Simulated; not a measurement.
# SiS2 (1T monolayer): the gap up the ladder of methods

Aim: the gap of SiS2 (1T monolayer) at several levels of theory on one structure, with the time that each takes.

Main program and level: unnamed code; density functionals, hybrids and G0W0, plane waves, PAW.

### 1. The structure

The cell holds 3 atoms: 1 Si and 2 S. Its edges and angles: a = 3.301 Å, b = 3.301 Å, c = 28.500 Å, α = 90.0°, β = 90.0°, γ = 120.0°. Vacuum lies along c.

The structure was relaxed with PBE. The runs that relaxed it are not among those shown. The Coulomb interaction is cut off across the vacuum.

The logs state that the PAW files were generated under PBE.

### 2. PBE on the 6×6×1 mesh

Levels along a band path and on the mesh show where this functional puts the band edges.

This step: DFT, PBE, plane waves, PAW; PAW set soft_1.

File input.yaml:

```yaml
crystal:
  lattice:
    - [3.3007335423, 0.0, 0.0]
    - [-1.6503667711, 2.8585190987, 0.0]
    - [0.0, 0.0, 28.5]
  atoms:
    - { symbol: Si, position: [0.0, 0.0, 0.5] }
    - { symbol: S, position: [0.3333333333, 0.6666666667, 0.5464422457] }
    - { symbol: S, position: [0.6666666667, 0.3333333333, 0.4535577543] }
  periodic: [true, true, false]
kpoints:
  mp_grid: { grid: [6, 6, 1] }
  band_path:
    path:
      - [0, 0, 0]
      - [0.5, 0, 0]
      - [0.3333333333333, 0.3333333333333, 0]
      - [0, 0, 0]
    npoints: 10
hamiltonian:
  xc: pbe
  pseudopotentials: { kind: paw, paw: { folder: soft_1 } }
scf:
  occupations: { method: fermi_dirac, width: 0.02 }
  n_extra_bands: 5
output:
  eigenvalues: true
  write_density: true
  write_potential: true
  elf: true
  volumetric_format: npy
```

Launch:

```sh
$ dft run input.yaml --threads 4 --pin off --max-ram 17510MiB --backend cpu --events-out ev --progress --plain --runs-dir out
```

Numbers of over 12 decimals in the logs are rounded to 6 here.

Output:

```text
scf.n_extra_bands = 5 over 8 filled bands (N_el = 16.0): the run solves 13 bands
Engine: dft, aarch64-unknown-linux-gnu
Pseudopotentials: kind: paw
Pseudopotential: Si, paw, valence charge 4, recommended cutoff 420 eV (normal), soft_1/Si.paw
Pseudopotential: S, paw, valence charge 6, recommended cutoff 420 eV (normal), soft_1/S.paw
Functional definition: PBE
  parameter kappa = 0.804
  parameter beta = 0.066725
  exchange = pbe_x(kappa = kappa, mu = beta*pi^2/3)
  correlation = pbe_c(beta = beta)
Crystal: 3 atoms, lattice volume = 268.903 Å³
Basis set: ecut = 420 eV, 5363 PW (Γ)
Bands: 13, of which v1, the nominal top of the filled ones, is band 8 counted from 1 (7 counted from 0)
Symmetry: 12 space group operations
Space group: P-3m1 (ITA 164), of the structure as read, at distance tolerance 6.5e-5 Å
k-points: 7 of 36
Non-local potential: Si, projectors of the file, l = 0: 2, l = 1: 2, l = 2: 1
Non-local potential: S, projectors of the file, l = 0: 2, l = 1: 2, l = 2: 1
PAW form: soft (Blöchl's): semilocal exchange-correlation on the pseudo side does not see the compensation charge
PAW one-centre angular grid: Si, 110 points (default); XC on 64 Gauss nodes
PAW one-centre angular grid: S, 110 points (default); XC on 64 Gauss nodes
Initial density: superposition of atomic densities (neutral atoms: chi_scale 0, normalization atom)
Initial wavefunctions: pseudopotential atomic-orbital guess
Functional: x = pbe(κ = 0.804, μ = 0.219515), c = pbe(β = 0.066725)
SCF iter   1: F=—  HF=-2441.861257 eV  |F-HF|=—  |Δ(HF+E_count)|=         —  Δρ=1.96e-2  dr2=1.02e0  ethr=3.10e-3  ⟨swp⟩=17.6  Hψ=1291  notcnv=0
preconditioner: auto → none  [insulator: Δε(μ)=1.757 eV  Ē_g=11.423 eV  σ=0.020 eV  W_gap=1.00  n_scr=14 (ndim 8)  ℏωp=9.1 eV  f_vac=0.754  D(μ)=0.00/eV (n_scr^D=0)  ε∞_Penn≈1.6]
SCF iter   2: F=—  HF=-2441.591502 eV  |F-HF|=—  |Δ(HF+E_count)|=   2.70e-1  Δρ=8.12e-3  dr2=9.59e-2  ethr=3.10e-3  ⟨swp⟩=3.4  Hψ=250  notcnv=0  defer=7
SCF iter   3: F=—  HF=-2441.585306 eV  |F-HF|=—  |Δ(HF+E_count)|=   6.20e-3  Δρ=2.86e-3  dr2=1.48e-2  ethr=6.00e-4  ⟨swp⟩=2.7  Hψ=148  notcnv=0  defer=7
SCF iter   4: F=—  HF=-2441.586643 eV  |F-HF|=—  |Δ(HF+E_count)|=   1.34e-3  Δρ=7.87e-4  dr2=7.32e-3  ethr=9.24e-5  ⟨swp⟩=4.1  Hψ=235  notcnv=0  defer=7
SCF iter   5: F=—  HF=-2441.584892 eV  |F-HF|=—  |Δ(HF+E_count)|=   1.75e-3  Δρ=2.40e-4  dr2=1.58e-4  ethr=4.57e-5  ⟨swp⟩=3.6  Hψ=181  notcnv=0  defer=8
SCF iter   6: F=—  HF=-2441.584939 eV  |F-HF|=—  |Δ(HF+E_count)|=   4.70e-5  Δρ=1.88e-4  dr2=2.15e-4  ethr=9.89e-7  ⟨swp⟩=4.0  Hψ=221  notcnv=0  defer=7
SCF iter   7: F=—  HF=-2441.584884 eV  |F-HF|=—  |Δ(HF+E_count)|=   5.42e-5  Δρ=2.52e-5  dr2=3.40e-6  ethr=9.89e-7  ⟨swp⟩=2.4  Hψ=131  notcnv=0  defer=7
SCF iter   8: F=—  HF=-2441.584895 eV  |F-HF|=—  |Δ(HF+E_count)|=   1.07e-5  Δρ=2.97e-6  dr2=2.00e-8  ethr=6.25e-10  ⟨swp⟩=13.6  Hψ=749  notcnv=0
SCF iter   9: F=-2441.584895 eV  HF=-2441.584895 eV  |F-HF|=1.26e-9  |Δ(HF+E_count)|=   3.42e-9  Δρ=1.17e-6  dr2=2.69e-9  ethr=1.25e-10  ⟨swp⟩=1.1  Hψ=297  notcnv=0
SCF 1 converged in 9 iterations: F = -2441.584895 eV  dr2 = 2.69e-9
[...]
NSCF: frozen V_eff on 31 k-points
WARN: The output density's exchange-correlation potential varies sharply where the density is thin. Do not read a vacuum level from v_tot or v_xc, or from such a field of the output density. On a cell that repeats whose density bears no net charge and no dipole along the vacuum's axis use v_es (v_loc + v_h of the components); under efield.dipole_correction with no amplitude use v_es + v_field, which holds any externa [...]
SCF converged after 9 iterations
Free energy (F): -2441.584895 eV
Harris-Foulkes:  -2441.584895 eV  (|F-HF|=1.26e-9)
Internal energy: -2441.584895 eV  (E = F + TS)
E sigma→0 (E₀):  -2441.584895 eV
Fermi energy:    -5.770805 eV
--- Per-component energies (eV) ---
  E_band       = -191.031802
  E_kinetic    = 256.317364
  E_local      = -14108.841437  (includes V_loc(G=0)·N_el)
  E_nonlocal   = 89.386040
  E_hartree    = 6903.871991
  E_xc         = -235.296499
  E_vxc        = -214.717198  (∫ρ·V_xc dr)
  E_paw        = -1728.480606  (= ΣΔE_a)
  E_vpaw       = -20.920392  (= ΣTr[D̂ρ^β])
  E_aug_tail   = 0.000032  (compensation charges beyond the density's cutoff)
  E_ewald      = 6381.458220
  E_smearing   = -0.000000  (= −TS)
  E_closure    = 0.000000  (closes the sum)
  Σ components = -2441.584895   (vs F -2441.584895, Δ=0.00e0)
--- Band table (eV; the first three rows and the last of 7) ---
  k-point 0: bands = [... 4 lower, -6.9061, -6.9061, -6.8500, -6.8500, -2.6393, -1.9370 (-1.9369°), -1.2748, -1.2748, ... 1 higher]
  k-point 1: bands = [... 4 lower, -8.0674, -7.9896, -7.4172, -6.4806, -2.8123, -1.0312 (-1.0312°), -0.5323 (-0.5323°), -0.2578, ... 1 higher]
  k-point 2: bands = [... 4 lower, -9.3245, -9.0593, -7.2938, -6.8425, -4.3634, -1.1404, -0.7458, 0.4031, ... 1 higher]
  k-point 6: bands = [... 4 lower, -11.2480, -10.7697, -7.4927, -7.4927, -3.3116, 0.0811, 0.0811, 1.3747, ... 1 higher]
  ° read free of the cell's end (the report's vacuum.weakly_bound_levels)
```

It took 1.6 s on 4 threads of Arm Neoverse V1, shared host; peak memory 0.43 GiB.

Numbers from this step:

```yaml
filled_bands: 8
gap: 1.394 eV
valence_top_at: k = (0.150, 0.000, 0.000)
conduction_bottom_at: M
least_direct_gap: 1.984 eV
cell_height: 28.5 Å
thickness_between_outer_atoms: 2.647 Å
ionisation_potential_top_face: 6.469 eV
electron_affinity_top_face: 5.075 eV
```

Over mesh and path the gap is 1.394 eV, from k = (0.150, 0.000, 0.000) to k = (0.500, 0.000, 0.000). The least direct gap found is 1.984 eV, at k = (0.500, 0.000, 0.000). On the 6×6×1 mesh alone the same run gives 1.406 eV, so that mesh misses an edge of PBE: 1.406 − 1.394 = +0.012 eV. The program's warnings for this run: xc potential rough in thin density.

### 3. PBE+SOC on the 9×9×1 mesh

This run has two-component orbitals with spin-orbit coupling.

This step: DFT, PBE with spin-orbit coupling, plane waves, PAW; PAW set soft_1.

Changes to input.yaml since step 2:

```diff
@@ -11,3 +11,3 @@
 kpoints:
-  mp_grid: { grid: [6, 6, 1] }
+  mp_grid: { grid: [9, 9, 1] }
   band_path:
@@ -21,11 +21,10 @@
   xc: pbe
-  pseudopotentials: { kind: paw, paw: { folder: soft_1 } }
+  pseudopotentials: { kind: paw_fr, paw: { folder: soft_1 } }
 scf:
-  occupations: { method: fermi_dirac, width: 0.02 }
-  n_extra_bands: 5
+  occupations: { method: fixed }
+  n_extra_bands: 10
+magnetization:
+  noncollinear: true
+  spin_orbit: true
 output:
   eigenvalues: true
-  write_density: true
-  write_potential: true
-  elf: true
-  volumetric_format: npy
```

Output:

```text
[...]
non-collinear run that drives no moment, with spin-orbit: no starting moment large enough to seed its density (crystal.atoms[].spin), no starting occupations that ask for one, no magnetisation constraint and no magnetic field, so the semilocal B_xc is pinned to zero
Crystal: 3 atoms, lattice volume = 268.903 Å³
Basis set: ecut = 420 eV, 5363 PW (Γ)
Bands: 26, of which v1, the nominal top of the filled ones, is band 16 counted from 1 (15 counted from 0)
Symmetry: 12 space group operations + 12 with time reversal
[...]
k-points: 12 of 81
Projection manifold: j_resolved (fully-relativistic pseudo-atomic orbitals)
[...]
SCF iter   1: F=—  HF=-2441.885438 eV  |F-HF|=—  |Δ(HF+E_count)|=         —  Δρ=1.95e-2  dr2=1.01e0  dr2_m=0.00e0 (ungated)  ethr=3.10e-3  |M|=0.00e0 ∫|m|=0.00e0 μB  |m|>n=0.0e0 m-floor=0.0e0 τ_xc=0.0e0  β_m=0.30  ⟨swp⟩=10.2  Hψ=1185  notcnv=0  defer=76
[...]
Absolute magnetization: 0.0000 μB (∫|m|)
  site 0: m = (+0.0000, +0.0000, +0.0000) μB, |m| = 0.0000 μB  (R = 0.96 Å)
  site 1: m = (+0.0000, +0.0000, +0.0000) μB, |m| = 0.0000 μB  (R = 0.96 Å)
  site 2: m = (+0.0000, +0.0000, +0.0000) μB, |m| = 0.0000 μB  (R = 0.96 Å)
Free energy (F): -2441.610488 eV
[...]
Internal energy: -2441.610488 eV  (E = F + TS)
E sigma→0 (E₀):  -2441.610488 eV
Fermi energy:    -6.487327 eV
[...]
--- Band table (eV; the first three rows and the last of 12) ---
  k-point 0: bands = [... 12 lower, -6.8821, -6.8821, -6.8244, -6.8244, -2.6437, -2.6437, -1.9424 (-1.9424°), -1.9424 (-1.9424°), ... 6 higher]
  k-point 1: bands = [... 12 lower, -7.3151, -7.3151, -6.4873, -6.4873, -2.4006, -2.4006, -1.4203 (-1.4203°), -1.4203 (-1.4203°), ... 6 higher]
  k-point 2: bands = [... 12 lower, -7.3549, -7.3549, -6.5756, -6.5756, -3.3591, -3.3591, -0.8755 (-0.8755°), -0.8755 (-0.8755°), ... 6 higher]
  k-point 11: bands = [... 12 lower, -7.5058, -7.5058, -7.4900, -7.4900, -3.3159, -3.3159, 0.0728, 0.0728, ... 6 higher]
  ° read free of the cell's end (the report's vacuum.weakly_bound_levels)
[key lines of the parts left out:]
SCF converged after 8 iterations
Magnetization: |M| = 0.0000 μB,  M = (+0.0000, +0.0000, +0.0000) μB
```

Elapsed: 15 s, on 4 threads; peak memory 0.86 GiB; 59 s of CPU time.

Numbers from this step:

```
filled bands                    : 16
gap                             : 1.395 eV
valence top at                  : k = (0.150, 0.000, 0.000)
conduction bottom at            : M
least direct gap                : 1.984 eV
cell height                     : 28.5 Å
thickness between outer atoms   : 2.647 Å
ionisation potential (top face) : 6.475 eV
electron affinity (top face)    : 5.079 eV
```

Over mesh and path the gap is 1.395 eV, from k = (0.150, 0.000, 0.000) to k = (0.500, 0.000, 0.000). The least direct gap found is 1.984 eV, at k = (0.500, 0.000, 0.000). On the 9×9×1 mesh alone the same run gives 1.494 eV, so that mesh misses an edge of PBE+SOC: 1.494 − 1.395 = +0.099 eV. PBE+SOC against PBE: 1.395 − 1.394 = +0.001 eV. The runs also differ in mesh (6×6×1 and 9×9×1), so how much of this comes from spin-orbit coupling alone is not known.

### 4. HSE06 on the 6×6×1 mesh

HSE06 mixes in a quarter of exact exchange at short range.

This step: DFT, HSE06, plane waves, PAW; PAW set soft_1.

input.yaml, the sections that differ from step 3:

```yaml
kpoints:
  mp_grid: { grid: [6, 6, 1] }
  band_path:
    path:
      - [0.0, 0.0, 0.0]
      - [0.5, 0.0, 0.0]
      - [0.3333333333, 0.3333333333, 0.0]
      - [0.15, 0.0, 0.0]
    npoints: 1
hamiltonian:
  xc: hse06
  pseudopotentials: { kind: paw, paw: { folder: soft_1 } }
scf:
  occupations: { method: fixed }
  n_extra_bands: 5
  convergence: { dr2_threshold: 1.0e-10 }
# crystal, output: as in step 3
# magnetization: removed
```

Output:

```text
[...]
davidson cushion auto → on  (no smearing: the cushion is to keep the highest requested band from converging to the state above it; pin scf.eigensolver.cushion to override)
Crystal: 3 atoms, lattice volume = 268.903 Å³
Basis set: ecut = 420 eV, 5363 PW (Γ)
Bands: 13, of which v1, the nominal top of the filled ones, is band 8 counted from 1 (7 counted from 0)
Symmetry: 12 space group operations
[...]
k-points: 7 of 36
[...]
k-point 0: bands = [... 4 lower, -7.5386, -7.5386, -7.5193, -7.5193, -2.1810, -1.4974, -0.7373, -0.7373, ... 1 higher]
  k-point 1: bands = [... 4 lower, -8.8251, -8.7103, -8.1879, -7.0934, -2.3973, -0.6117, 0.0398, 0.0723, ... 1 higher]
  k-point 2: bands = [... 4 lower, -10.2365, -9.9184, -8.0490, -7.4835, -4.0723, -0.7348, -0.2692, 1.0859, ... 1 higher]
  k-point 6: bands = [... 4 lower, -12.3192, -11.8062, -8.2402, -8.2402, -2.9296, 0.6091, 0.6091, 2.0723, ... 1 higher]
  the weakly bound empty levels are not read free of the cell's end (exact_exchange)
[key lines of the parts left out:]
Free energy (F): -2443.164060 eV
Fermi energy:    -7.093437 eV
```

Wall time 37 s (4 threads); peak memory 2.7 GiB; 2.3 min of CPU time.

Numbers from this step:

```yaml
gap: 2.253 eV
valence_top_at: k = (0.150, 0.000, 0.000)
conduction_bottom_at: M
least_direct_gap: 2.892 eV
ionisation_potential_top_face: 7.082 eV
electron_affinity_top_face: 4.830 eV
exact_exchange_fraction: 0.25
```

Over mesh and listed points the gap is 2.253 eV, from k = (0.150, 0.000, 0.000) to k = (0.500, 0.000, 0.000). The least direct gap found is 2.892 eV, at k = (0.500, 0.000, 0.000). On the 6×6×1 mesh alone the same run gives 2.264 eV, so that mesh misses an edge of HSE06: 2.264 − 2.253 = +0.011 eV. HSE06 against PBE: 2.253 − 1.394 = +0.859 eV, with the same mesh, files and cutoff, and both edges at the same k points.

### 5. PBE0 on the 6×6×1 mesh

PBE0 mixes in a quarter of exact exchange at all distances.

This step: DFT, PBE0, plane waves, PAW; PAW set soft_1.

Changes to input.yaml since step 4:

```diff
@@ -20,3 +20,3 @@
 hamiltonian:
-  xc: hse06
+  xc: pbe0
   pseudopotentials: { kind: paw, paw: { folder: soft_1 } }
@@ -25,3 +25,2 @@
   n_extra_bands: 5
-  convergence: { dr2_threshold: 1.0e-10 }
 output:
```

Output:

```text
[...]
Crystal: 3 atoms, lattice volume = 268.903 Å³
Basis set: ecut = 420 eV, 5363 PW (Γ)
Bands: 13, of which v1, the nominal top of the filled ones, is band 8 counted from 1 (7 counted from 0)
Symmetry: 12 space group operations
[...]
k-points: 7 of 36
[...]
SCF iter   5: F=-2441.585476 eV  HF=-2441.585494 eV  |F-HF|=1.74e-5  |Δ(HF+E_count)|=   3.09e-3  Δρ=2.00e-4  dr2=8.19e-5  ethr=8.05e-5  ⟨swp⟩=3.1  Hψ=261  notcnv=0
[...]
k-point 0: bands = [... 4 lower, -7.9019, -7.9019, -7.8913, -7.8913, -1.8408, -1.1490, -0.3671, -0.3671, ... 1 higher]
  k-point 1: bands = [... 4 lower, -9.2059, -9.0942, -8.5805, -7.4553, -2.0379, -0.2856, 0.2849, 0.4518, ... 1 higher]
  k-point 2: bands = [... 4 lower, -10.6438, -10.3049, -8.4358, -7.8538, -3.7220, -0.3791, 0.0960, 1.4730, ... 1 higher]
  k-point 6: bands = [... 4 lower, -12.7426, -12.2196, -8.6259, -8.6259, -2.5618, 0.9832, 0.9832, 2.4612, ... 1 higher]
  the weakly bound empty levels are not read free of the cell's end (exact_exchange)
[key lines of the parts left out:]
Free energy (F): -2443.726421 eV
Fermi energy:    -7.455266 eV
```

Wall time 33 s (4 threads); peak memory 2.7 GiB; 2.1 min of CPU time.

This step gave:

* gap: 2.959 eV
* valence top at: k = (0.150, 0.000, 0.000)
* conduction bottom at: M
* least direct gap: 3.610 eV
* ionisation potential (top face): 7.443 eV
* electron affinity (top face): 4.484 eV
* exact-exchange fraction: 0.25

Over mesh and listed points the gap is 2.959 eV, from k = (0.150, 0.000, 0.000) to k = (0.500, 0.000, 0.000). The least direct gap found is 3.610 eV, at k = (0.500, 0.000, 0.000). On the 6×6×1 mesh alone the same run gives 2.971 eV, so that mesh misses an edge of PBE0: 2.971 − 2.959 = +0.012 eV. PBE0 against HSE06: 2.959 − 2.253 = +0.706 eV, with the same mesh, files and cutoff, and both edges at the same k points.

### 6. G0W0@PBE, 6×6×1 mesh, 521 empty bands, screening to 90 eV, PAW set soft_1 files

G0W0 replaces the xc potential by a self-energy built once from the orbitals of the start. Levels are corrected in the window of bands that the input names, at points of the mesh.

This step: G0W0 on PBE, plane waves, PAW; PAW set soft_1.

File input.yaml:

```yaml
crystal:
  lattice:
    - [3.3007335423, 0.0, 0.0]
    - [-1.6503667711, 2.8585190987, 0.0]
    - [0.0, 0.0, 28.5]
  atoms:
    - { symbol: Si, position: [0.0, 0.0, 0.5] }
    - { symbol: S, position: [0.3333333333, 0.6666666667, 0.5464422457] }
    - { symbol: S, position: [0.6666666667, 0.3333333333, 0.4535577543] }
  periodic: [true, true, false]
kpoints:
  mp_grid: { grid: [6, 6, 1] }
hamiltonian:
  xc: pbe
  pseudopotentials: { kind: paw, paw: { folder: soft_1 } }
scf:
  occupations: { method: fixed }
  convergence: { dr2_threshold: 1.0e-10 }
gw:
  n_empty_bands: 521
  ecut_chi: 90.0
  qp_bands: [v2, c2]
  qp_kpoints: band_edges
  screening: { model: contour_deformation }
```

Output:

```text
[...]
Crystal: 3 atoms, lattice volume = 268.903 Å³
Basis set: ecut = 420 eV, 5363 PW (Γ)
Bands: 12, of which v1, the nominal top of the filled ones, is band 8 counted from 1 (7 counted from 0)
Symmetry: 12 space group operations
[...]
k-points: 7 of 36
[...]
1    10     -1.0312    -7.1655    -3.7451   -11.6387  0.7950    -0.2949    -0.3031  root
[...]
6     7     -7.4927   -17.8392     2.1645   -14.8076  0.7434    -8.3788    -8.3598  root
     6     8     -7.4927   -17.8392     2.1645   -14.8076  0.7434    -8.3788    -8.3598  root
     6     9     -3.3116    -9.3770    -3.6356   -13.8588  0.7672    -2.4521    -2.4656  root
     6    10      0.0811    -7.0796    -4.2682   -12.1756  0.7744     0.9223     0.9090  root
[key lines of the parts left out:]
SCF converged after 10 iterations
Free energy (F): -2441.584895 eV
Fermi energy:    -6.480594 eV
```

Elapsed: 2.4 min, on 4 threads; peak memory 2.8 GiB; 9.5 min of CPU time.

This step gave:

```yaml
bands_summed: 529
plane_waves_in_the_screening_matrix: 555
g0w0_gap_over_the_corrected_points: 2.886 eV
k_of_the_valence_top: 0, 0.1667, 0
k_of_the_conduction_bottom: 0, -0.5, 0
starting_gap_on_the_mesh: 1.406 eV
z_at_the_valence_top: 0.7589
z_at_the_conduction_bottom: 0.7810
least_direct_g0w0_gap_over_the_corrected_points: 3.501 eV
```

Over 6 of 7 irreducible mesh points the G0W0 gap is 2.886 eV, from k = (0.000, 0.167, 0.000) to k = (0.000, -0.500, 0.000). The PBE gap of this run on the mesh is 1.406 eV. The two states that bound the G0W0 gap lie that far apart at the start, so the correction of the gap is 2.886 − 1.406 = +1.480 eV.

[end of part 1 of 2]

[Paths, hosts, dates, memory and timing lines, banners, echoed tables and standing remarks are left out of the program output.]

[Logs are printed without paths, hosts, clocks, repeated set-up lines and the standing remarks that a program may print on its own settings, such as how far it seeks lower states.]

[Runs of the session that timed out or met a known fault of the program may be left out.]

[Cells called generated may have been cut or substituted from an entry of the Crystallography Open Database or the Materials Project.]

[Hosts, paths, dates, database ids (printed as entryN), source tags and the programs' standing remarks are cut or masked in the printed files.]
